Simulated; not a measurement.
# Random alloy of the diamond Si-Ge line, x = 0.5 (64 atoms): atom by atom

Diamond Si-Ge: 64 atoms, 32 of 64 Si sites given to Ge at random, cell and internal coordinates interpolated linearly between the end members (Vegard's rule); not relaxed, displaced by a Gaussian of 0.02 Å. Lattice constants are starting values near those of PBE.

Geometry: the geometry as built. Computed with an electronic-structure code: Kohn-Sham DFT, PBE, PAW (set soft_2), plane waves; cutoff 420 eV, Γ point, fixed occupations.

Extended XYZ; positions in Å, forces in eV/Å, q the Löwdin charge in e:

```xyz
64
Lattice="11.229 0.000 0.000 0.000 11.229 0.000 0.000 0.000 11.229" Properties=species:S:1:pos:R:3:charge:R:1:forces:R:3 pbc="T T T"
Ge 0.032 11.217 11.218 -0.01 -1.212 0.229 -0.049
Ge 1.382 1.421 1.358 0.01 0.276 0.066 0.716
Si 0.035 2.792 2.814 0.07 -0.942 0.301 -0.331
Ge 1.399 4.240 4.170 -0.03 0.278 -0.371 0.263
Ge 2.801 11.221 2.830 0.01 0.070 0.489 -0.364
Si 4.189 1.400 4.193 0.06 0.359 0.662 0.379
Ge 2.808 2.819 11.207 0.03 0.265 -0.008 0.192
Ge 4.234 4.229 1.414 -0.01 -0.416 -0.031 0.364
Si 0.018 11.215 5.612 0.07 -0.247 0.719 0.005
Si 1.385 1.398 7.029 0.02 0.188 0.089 -0.142
Si 11.215 2.799 8.408 0.07 -0.045 -0.350 0.091
Ge 1.387 4.197 9.825 -0.01 -0.434 0.189 -0.152
Si 2.785 0.005 8.455 0.07 0.178 -0.001 -0.846
Ge 4.226 1.400 9.808 -0.02 -0.003 -0.271 0.047
Si 2.792 2.841 5.616 0.04 0.258 -0.432 0.191
Si 4.198 4.215 7.060 0.07 0.364 -0.083 -1.069
Si 0.002 5.627 0.006 0.05 -0.365 -0.019 0.101
Si 1.397 6.995 1.397 0.04 0.282 0.246 -0.081
Ge 11.225 8.433 2.824 -0.01 0.025 -0.047 -0.661
Ge 1.422 9.831 4.229 0.01 -0.382 0.055 0.209
Si 2.792 5.640 2.817 0.09 0.063 0.103 -0.501
Ge 4.205 7.028 4.209 -0.01 0.131 -1.022 0.320
Si 2.830 8.452 0.044 0.07 -0.554 -1.094 -0.649
Ge 4.183 9.797 1.394 -0.02 0.681 0.474 0.112
Ge 0.003 5.632 5.621 0.01 -0.001 0.094 0.044
Si 1.363 7.012 7.035 0.09 0.375 0.511 -0.008
Si 0.005 8.437 8.417 0.07 -0.111 -0.499 0.066
Ge 1.400 9.829 9.834 -0.03 0.519 -0.592 -0.245
Ge 2.811 5.617 8.408 -0.03 -0.051 0.434 0.183
Si 4.218 7.021 9.848 0.08 -0.396 0.241 0.190
Ge 2.831 8.425 5.607 -0.01 -0.377 -0.126 0.900
Si 4.198 9.834 7.020 0.08 -0.216 0.105 0.560
Si 5.608 0.001 11.217 0.08 0.211 0.167 0.514
Si 7.032 1.395 1.428 0.05 -0.533 0.329 -0.690
Si 5.623 2.819 2.785 0.05 0.159 -0.394 0.529
Si 7.021 4.226 4.192 0.05 -0.103 -0.707 0.331
Ge 8.416 0.001 2.780 -0.02 0.541 0.381 0.073
Si 9.832 1.421 4.194 0.04 0.326 -0.029 0.334
Si 8.429 2.781 11.228 0.05 0.182 0.043 0.264
Si 9.793 4.233 1.412 0.04 0.706 -0.649 -0.300
Ge 5.614 11.214 5.640 -0.04 -0.143 0.477 -0.054
Si 7.057 1.366 7.043 0.09 -0.197 0.722 -0.782
Ge 5.647 2.814 8.398 -0.01 -0.117 -0.232 -0.374
Ge 7.035 4.207 9.813 -0.01 0.333 -0.060 0.278
Ge 8.397 0.011 8.438 -0.01 0.426 0.304 0.035
Si 9.813 1.414 9.802 0.06 0.262 0.222 0.281
Si 8.438 2.808 5.611 0.04 -0.326 -0.225 -0.168
Ge 9.823 4.228 7.033 -0.03 -0.311 -0.275 0.104
Ge 5.625 5.617 0.002 0.00 -0.088 0.259 -0.270
Ge 7.030 7.023 1.417 0.03 -0.113 -0.128 -0.158
Ge 5.608 8.373 2.828 0.03 0.236 0.705 -0.229
Ge 7.062 9.834 4.209 0.01 -0.317 -0.469 0.300
Ge 8.419 5.612 2.808 -0.01 -0.143 -0.437 -0.054
Ge 9.803 7.008 4.191 0.01 0.004 0.408 0.596
Ge 8.427 8.416 0.010 -0.02 0.597 0.177 -0.169
Si 9.822 9.845 1.408 0.10 0.207 -0.199 -0.174
Si 5.658 5.577 5.602 0.04 -0.283 0.290 0.527
Si 7.036 7.069 7.013 0.04 0.011 -0.728 -0.185
Ge 5.615 8.417 8.448 -0.03 -0.433 -0.095 -0.523
Ge 7.012 9.839 9.819 0.01 -0.195 0.026 0.564
Si 8.396 5.621 8.432 0.07 0.360 0.671 -0.179
Si 9.851 7.016 9.813 0.04 -0.016 -0.144 -0.112
Si 8.433 8.427 5.620 0.08 -0.049 -0.126 0.127
Ge 9.824 9.849 7.026 -0.03 0.247 -0.342 -0.270
```

Only the Γ point is sampled, in a cell whose shortest periodic width is 11 Å. The Löwdin charges lack the electrons that the projection spills, 0.027 e an atom on average.

The r.m.s. force component is 0.385 eV/Å; the longest force, 1.39 eV/Å, acts on Si23.

Run time: 21 s on 4 threads of Arm Neoverse V1, shared host (SCF and DOS, PBE, SiGe, 64 atoms, k-mesh 1×1×1, cutoff 420 eV).

[Logs are printed without paths, hosts, clocks, repeated set-up lines and the standing remarks that a program may print on its own settings, such as how far it seeks lower states.]

[Hosts, paths, dates, database ids (printed as entryN), source tags and the programs' standing remarks are cut or masked in the printed files.]
